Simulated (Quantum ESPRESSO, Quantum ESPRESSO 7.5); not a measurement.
# 1T-BiTeI, 1 layer, stepped through the field along the normal

Wanted: a table for 1T-BiTeI, 1 layer against the field along the normal, and what can be fitted to it.

Calculated with Quantum ESPRESSO 7.5; plane-wave DFT, PBE, GBRV ultrasoft pseudopotentials (geometry by pw.x at PBE-D3(BJ), GBRV ultrasoft).

**1. Set-up**

The cell holds 3 atoms: 1 I, 1 Bi and 1 Te. Cell: a = 4.377 Å, b = 4.377 Å, c = 20.226 Å, α = 90.0°, β = 90.0°, γ = 120.0°. It derives from BiTeI. Vacuum lies along c.

Set-up: Cell and atoms are relaxed without a field with a D3(BJ) correction and then held. Sawtooth field with dipole correction, 17 Å of vacuum in the starting cell, Fermi-Dirac smearing of 0.002 Ry; bands along a path at each field.

Members -0.05, 0.1, -0.1, 0.2, -0.2, 0.3 and -0.3 took the same steps and show in the table alone.

This sheet is a model structure: its symmetry is held, and its stability is not tested here.

**2. Relaxing cell and ions of the reference**

What the set-up leaves free in this member is relaxed.

ref.relax.in

```
&control
  prefix = 'ref.relax'
  outdir = './out'
  pseudo_dir = './pseudo'
  nstep = 80
  forc_conv_thr = 0.0004
  calculation = 'vc-relax'
  etot_conv_thr = 1e-06
/
&system
  ibrav = 0
  nat = 3
  ntyp = 3
  ecutwfc = 50
  ecutrho = 250
  vdw_corr = 'grimme-d3'
  dftd3_version = 4
  occupations = 'smearing'
  smearing = 'fd'
  degauss = 0.004
/
&electrons
  conv_thr = 1e-09
  mixing_beta = 0.4
  electron_maxstep = 120
  mixing_mode = 'plain'
/
&ions
/
&cell
  cell_dofree = '2Dxy'
  press_conv_thr = 0.3
/
ATOMIC_SPECIES
  I   126.9045  i_pbe_v1.uspp.F.UPF
  Bi  208.9804  bi_pbe_v1.uspp.F.UPF
  Te  127.6000  te_pbe_v1.uspp.F.UPF
CELL_PARAMETERS angstrom
  4.37725000000000 0.00000000000000 0.00000000000000
  -2.18862500000000 3.79080969871543 0.00000000000000
  0.00000000000000 0.00000000000000 20.22564813856289
ATOMIC_POSITIONS crystal
  I   0.666666666700 0.333333333300 0.420258472894
  Bi  0.000000000000 0.000000000000 0.503571628694
  Te  0.333333333300 0.666666666700 0.579741527106
K_POINTS automatic
  6 6 1 0 0 0
```

The run is started by

```console
OMP_NUM_THREADS=1 mpirun -n 4 pw.x -nk 2 -in ref.relax.in > ref.relax.out
```

The log of the run:

```text
Program PWSCF v.7.5 starts
[citation notice left out]

     Parallel version (MPI & OpenMP), running on       4 processor cores
     Number of MPI processes:                 4
     Threads/MPI process:                     1

     MPI processes distributed on     1 nodes
[...]
Current dimensions of program PWSCF are:
     Max number of different atomic species (ntypx) = 10
     Max number of k-points (npk) =  40000
     Max angular momentum in pseudopotentials (lmaxx) =  4
     Message from routine setup:
     using ibrav=0 with symmetry is DISCOURAGED, use correct ibrav instead

     K-points division:     npool     =       2
     R & G space division:  proc/nbgrp/npool/nimage =       2
     Subspace diagonalization in iterative solution of the eigenvalue problem:
     a serial algorithm will be used

     Parallelization info
     --------------------
     sticks:   dense  smooth     PW     G-vecs:    dense   smooth      PW
     Min         582     477    132                75519    54129    8278
     Max         583     478    133                75526    54134    8279
     Sum        1165     955    265               151045   108263   16557

     Using Slab Decomposition

     bravais-lattice index     =            0
     lattice parameter (alat)  =       8.2718  a.u.
     unit-cell volume          =    2264.8132 (a.u.)^3
     number of atoms/cell      =            3
     number of atomic types    =            3
     number of electrons       =        28.00
     number of Kohn-Sham states=           18
     kinetic-energy cutoff     =      50.0000  Ry
     charge density cutoff     =     250.0000  Ry
     scf convergence threshold =      1.0E-09
     mixing beta               =       0.4000
     number of iterations used =            8  plain     mixing
     energy convergence thresh.=      1.0E-06
     force convergence thresh. =      4.0E-04
     press convergence thresh. =      3.0E-01
     Exchange-correlation= SLA  PW   PBE  PBE
                           (   1   4   3   4   0   0   0)
     nstep                     =           80

     celldm(1)=   8.271804  celldm(2)=   0.000000  celldm(3)=   0.000000
     celldm(4)=   0.000000  celldm(5)=   0.000000  celldm(6)=   0.000000

     crystal axes: (cart. coord. in units of alat)
               a(1) = (   1.000000   0.000000   0.000000 )
               a(2) = (  -0.500000   0.866025   0.000000 )
               a(3) = (   0.000000   0.000000   4.620629 )

     reciprocal axes: (cart. coord. in units 2 pi/alat)
               b(1) = (  1.000000  0.577350 -0.000000 )
               b(2) = (  0.000000  1.154701  0.000000 )
               b(3) = (  0.000000 -0.000000  0.216421 )

     PseudoPot. # 1 for I  read from file:
     ./pseudo/i_pbe_v1.uspp.F.UPF
     Pseudo is Ultrasoft + core correction, Zval =  7.0
     Generated by new atomic code, or converted to UPF format
     Using radial grid of  893 points,  6 beta functions with:
                l(1) =   0
                l(2) =   0
                l(3) =   1
                l(4) =   1
                l(5) =   2
                l(6) =   2
     Q(r) pseudized with  8 coefficients,  rinner =    1.500   1.500   1.500
                                                       1.500   1.500

     PseudoPot. # 2 for Bi read from file:
     ./pseudo/bi_pbe_v1.uspp.F.UPF
     Pseudo is Ultrasoft + core correction, Zval = 15.0
     Generated by new atomic code, or converted to UPF format
     Using radial grid of  899 points,  6 beta functions with:
                l(1) =   0
                l(2) =   0
                l(3) =   1
                l(4) =   1
                l(5) =   2
                l(6) =   2
     Q(r) pseudized with  6 coefficients,  rinner =    1.000   1.000   1.000
                                                       1.000   1.000

     PseudoPot. # 3 for Te read from file:
     ./pseudo/te_pbe_v1.uspp.F.UPF
     Pseudo is Ultrasoft + core correction, Zval =  6.0
     Generated by new atomic code, or converted to UPF format
     Using radial grid of  891 points,  5 beta functions with:
                l(1) =   0
                l(2) =   0
                l(3) =   1
                l(4) =   1
                l(5) =   2
     Q(r) pseudized with  6 coefficients,  rinner =    1.800   1.800   1.800
                                                       1.800   1.800

     atomic species   valence    mass     pseudopotential
     I                 7.00   126.90450     I ( 1.00)
     Bi               15.00   208.98040     Bi( 1.00)
     Te                6.00   127.60000     Te( 1.00)

      6 Sym. Ops. (no inversion) found

   Cartesian axes

     site n.     atom                  positions (alat units)
         1        I      tau(   1) = (   0.5000000   0.2886751   1.9418585  )
         2        Bi     tau(   2) = (   0.0000000   0.0000000   2.3268177  )
         3        Te     tau(   3) = (  -0.0000000   0.5773503   2.6787705  )

     --------------------------------------------
     DFT-D3 Dispersion Correction (3-body terms):
     --------------------------------------------
       Reference C6 values for interpolation:

         atom   Coordination number   C6
         Te         0.000           851.07
         Te         0.981           850.20
         Te         1.964           837.16
         I          0.000           703.93
         I          0.997           717.00
         Bi         0.000          1235.06
         Bi         0.982          1188.09
         Bi         1.966          1132.10
         Bi         2.950          1067.76

       Values used:

         atom   Coordination number  R0_AB[au]  C6      C8
         I          3.292            3.532    717.00  65856.01
         Bi         6.035            3.890   1067.76 147315.96
         Te         3.117            3.676    837.16  84978.06

         Molecular C6 ( Ry / a.u.^6 ) =      7805.74

     number of k points=     7  Fermi-Dirac smearing, width (Ry)=  0.0040
                       cart. coord. in units 2pi/alat
        k(    1) = (   0.0000000   0.0000000   0.0000000), wk =   0.0555556
        k(    2) = (   0.0000000   0.1924501   0.0000000), wk =   0.3333333
        k(    3) = (   0.0000000   0.3849002   0.0000000), wk =   0.3333333
        k(    4) = (   0.0000000  -0.5773503   0.0000000), wk =   0.1666667
        k(    5) = (   0.1666667   0.2886751   0.0000000), wk =   0.3333333
        k(    6) = (   0.1666667   0.4811252   0.0000000), wk =   0.6666667
        k(    7) = (   0.3333333   0.5773503   0.0000000), wk =   0.1111111

[...]
0.00000000   0.00006592   0.00000000            0.00        9.70        0.00
   0.00000000   0.00000000   0.00011505            0.00        0.00       16.92

     Energy error            =      8.1E-03 Ry
     Gradient error          =      4.7E-02 Ry/Bohr
     Cell gradient error     =      9.7E+00 kbar

     number of scf cycles    =   3
     number of bfgs steps    =   2

     enthalpy           old  =    -277.5403737499 Ry
     enthalpy           new  =    -277.5484462431 Ry

     CASE: enthalpy          _new < enthalpy          _old

     new trust radius        =       0.1203072395 bohr
     new conv_thr            =       0.0000000010 Ry

     new unit-cell volume =   2313.38535 a.u.^3 (   342.80834 Ang^3 )
     density =      2.24509 g/cm^3

CELL_PARAMETERS (angstrom)
   4.423939204   0.000000000   0.000000000
  -2.211969602   3.831243736   0.000000000
   0.000000000   0.000000000  20.225648139

ATOMIC_POSITIONS (crystal)
I                0.6666666667        0.3333333333        0.4131046568
Bi               0.0000000000        0.0000000000        0.5054936880
Te               0.3333333333        0.6666666667        0.5849732838

[...]
NEW-OLD atomic charge density approx. for the potential
     New effective cutoffs (rho, wfc):  249.81   49.99

     Check: negative core charge=   -0.000001

     negative rho (up, down):  4.479E-02 0.000E+00

     total cpu time spent up to now is       48.9 secs

     per-process dynamical memory:    83.2 Mb

[...]
!    total energy              =    -277.55683889 Ry
[...]
Total force =     0.037927     Total SCF correction =     0.000047
[...]
number of bfgs steps    =   3
[...]
new trust radius        =       0.1804608593 bohr
[...]
!    total energy              =    -277.56229379 Ry
[...]
Total force =     0.009183     Total SCF correction =     0.000082
[...]
number of bfgs steps    =   4
[...]
new trust radius        =       0.0414528451 bohr
[...]
!    total energy              =    -277.56257323 Ry
[...]
Total force =     0.003609     Total SCF correction =     0.000015
[...]
number of bfgs steps    =   5
[...]
new trust radius        =       0.0190982172 bohr
[...]
!    total energy              =    -277.56269716 Ry
[...]
Total force =     0.001609     Total SCF correction =     0.000015
[...]
number of bfgs steps    =   6
[...]
new trust radius        =       0.0210080389 bohr
[...]
!    total energy              =    -277.56289048 Ry
[...]
Total force =     0.000914     Total SCF correction =     0.000008
[...]
number of bfgs steps    =   7
[...]
new trust radius        =       0.0315120583 bohr
[...]
!    total energy              =    -277.56323933 Ry
[...]
Total force =     0.002728     Total SCF correction =     0.000002
[...]
number of bfgs steps    =   8
[...]
new trust radius        =       0.0472680875 bohr
[...]
!    total energy              =    -277.56365488 Ry
[...]
Total force =     0.004275     Total SCF correction =     0.000007
[...]
number of bfgs steps    =   9
[...]
new trust radius        =       0.0709021312 bohr
[...]
!    total energy              =    -277.56409547 Ry
[...]
Total force =     0.004869     Total SCF correction =     0.000004
[...]
number of bfgs steps    =  10
[...]
new trust radius        =       0.0721380047 bohr
[...]
!    total energy              =    -277.56432795 Ry
[...]
Total force =     0.003244     Total SCF correction =     0.000010
[...]
number of bfgs steps    =  11
[...]
new trust radius        =       0.0107049687 bohr
[...]
!    total energy              =    -277.56436691 Ry
[...]
Total force =     0.001468     Total SCF correction =     0.000002
[...]
number of bfgs steps    =  12
[...]
new trust radius        =       0.0123242740 bohr
[...]
!    total energy              =    -277.56437806 Ry
[...]
Total force =     0.000244     Total SCF correction =     0.000005
[...]
number of bfgs steps    =  13
[...]
new trust radius        =       0.0014322247 bohr
[...]
Self-consistent Calculation

     iteration #  1     ecut=    50.00 Ry     beta= 0.40
     Davidson diagonalization with overlap
     ethr =  1.00E-06,  avg # of iterations =  2.0

     Threshold (ethr) on eigenvalues was too large:
     Diagonalizing with lowered threshold

     Davidson diagonalization with overlap
     ethr =  2.17E-10,  avg # of iterations =  5.3

     negative rho (up, down):  3.967E-02 0.000E+00

     total cpu time spent up to now is      241.0 secs

     total energy              =    -277.56437816 Ry
     estimated scf accuracy    <       0.00000002 Ry

[...]
iteration #  6     ecut=    50.00 Ry     beta= 0.40
[...]
negative rho (up, down):  3.967E-02 0.000E+00

[...]
End of self-consistent calculation

          k = 0.0000 0.0000 0.0000 ( 13611 PWs)   bands (ev):

   -24.4692 -24.4692 -24.4625 -24.4571 -24.4571 -14.5911 -13.2095 -10.0181
    -3.7316  -2.9423  -2.9423  -2.3974  -2.3043  -2.3043  -0.3065   0.3583
     0.3583   2.9862

          k = 0.0000 0.1941 0.0000 ( 13522 PWs)   bands (ev):

   -24.4708 -24.4656 -24.4605 -24.4590 -24.4574 -14.3939 -13.0945 -10.2100
    -4.2973  -3.6656  -3.3634  -3.0562  -2.3631  -1.9738   0.0829   0.7263
     0.9191   3.3220

          k = 0.0000 0.3882 0.0000 ( 13528 PWs)   bands (ev):

   -24.4754 -24.4632 -24.4609 -24.4553 -24.4547 -13.9006 -12.8134 -10.8030
    -5.3491  -4.3332  -3.9378  -3.0967  -2.6335  -2.5622   0.3741   1.1436
     1.3450   3.1904

          k =-0.0000-0.5822 0.0000 ( 13518 PWs)   bands (ev):

   -24.4780 -24.4647 -24.4607 -24.4521 -24.4520 -13.5699 -12.5870 -11.2973
    -5.7570  -4.4773  -4.1643  -3.3426  -2.7471  -2.6641   0.3760   1.2354
     1.2596   2.9024

          k = 0.1681 0.2911 0.0000 ( 13529 PWs)   bands (ev):

   -24.4722 -24.4635 -24.4613 -24.4586 -24.4547 -14.0437 -12.8909 -10.6149
    -4.8528  -4.6492  -3.7411  -3.1019  -2.8271  -2.0665   0.5280   1.0186
     1.3188   3.6050

          k = 0.1681 0.4852 0.0000 ( 13516 PWs)   bands (ev):

   -24.4744 -24.4631 -24.4624 -24.4557 -24.4520 -13.5955 -12.5534 -11.2860
    -5.5122  -4.8734  -4.3638  -3.2974  -2.9068  -2.4111   0.7966   1.1661
     1.4426   3.5596

[...]
the Fermi energy is    -1.0869 ev

!    total energy              =    -277.56437817 Ry
     estimated scf accuracy    <          3.5E-12 Ry
     smearing contrib. (-TS)   =      -0.00000000 Ry
     internal energy E=F+TS    =    -277.56437817 Ry

     The total energy is F=E-TS. E is the sum of the following terms:
     one-electron contribution =    -677.38173120 Ry
     hartree contribution      =     344.60356931 Ry
     xc contribution           =    -127.41456473 Ry
     ewald contribution        =     182.68833965 Ry
     DFT-D3 Dispersion         =      -0.05999120 Ry

     convergence has been achieved in   6 iterations

     negative rho (up, down):  3.967E-02 0.000E+00

     Forc
```

The job ended after 4.6 min (4 MPI ranks of AMD EPYC 7B13 (Zen 3), shared host; peak memory 0.9 GiB).

The steps of the relaxation:

```
step  energy less that of the first step (eV)  largest force (eV/Å)  volume (Å³)
   1                                   0.0000                1.8747       335.61
   2                                  -0.1262                1.5455       337.70
   3                                  -0.2360                1.2112       339.84
   4                                  -0.3502                0.7604       342.81
   5                                  -0.4244                0.1789       346.74
   6                                  -0.4282                0.0662       347.14
   7                                  -0.4299                0.0327       346.78
   8                                  -0.4325                0.0183       345.80
   9                                  -0.4373                0.0573       343.54
  10                                  -0.4429                0.0894       340.18
  11                                  -0.4489                0.1016       335.16
  12                                  -0.4521                0.0679       330.10
  13                                  -0.4526                0.0308       329.58
  14                                  -0.4528                0.0051       329.89
  15                                  -0.4528                0.0033       329.99
  16                                  -0.4528                0.0038       329.99
```

```
cell as run  before  after  change
      a (Å)   4.377  4.340  -0.8 %
      b (Å)   4.377  4.340  -0.8 %
```

The atoms that moved most (Å, along periodic axes as changes of fractional coordinates times the final cell, across vacuum about the mean position):

```
atom     dx     dy      dz  length
  I1  0.000  0.000  -0.331   0.331
 Te3  0.000  0.000   0.261   0.261
 Bi2  0.000  0.000   0.070   0.070
```

The relaxed structure:

```xyz
3
Lattice="4.3405 0.0000 0.0000 -2.1702 3.7589 0.0000 0.0000 0.0000 20.2256" Properties=species:S:1:pos:R:3
I     2.1702    1.2530    8.1691
Bi    0.0000    0.0000   10.2550
Te    0.0000    2.5060   11.9866
```

 The last row is no step: it is a fresh SCF in the final cell with a new plane-wave basis, +0 meV from the row before.

Numbers from this step:

```
free energy  : -3776.4557 eV
Fermi energy : -1.087 eV
```

[end of part 1 of 4]

[Logs are printed without paths, hosts, clocks, repeated set-up lines and the standing remarks that a program may print on its own settings, such as how far it seeks lower states.]

[Hosts, paths, dates, database ids (printed as entryN), source tags and the programs' standing remarks are cut or masked in the printed files.]

[Maps of the electrostatic potential energy from the unnamed code leave out the sawtooth potential of an applied field or a dipole correction, so their vacuum need not be flat; planar profiles and work functions include it.]
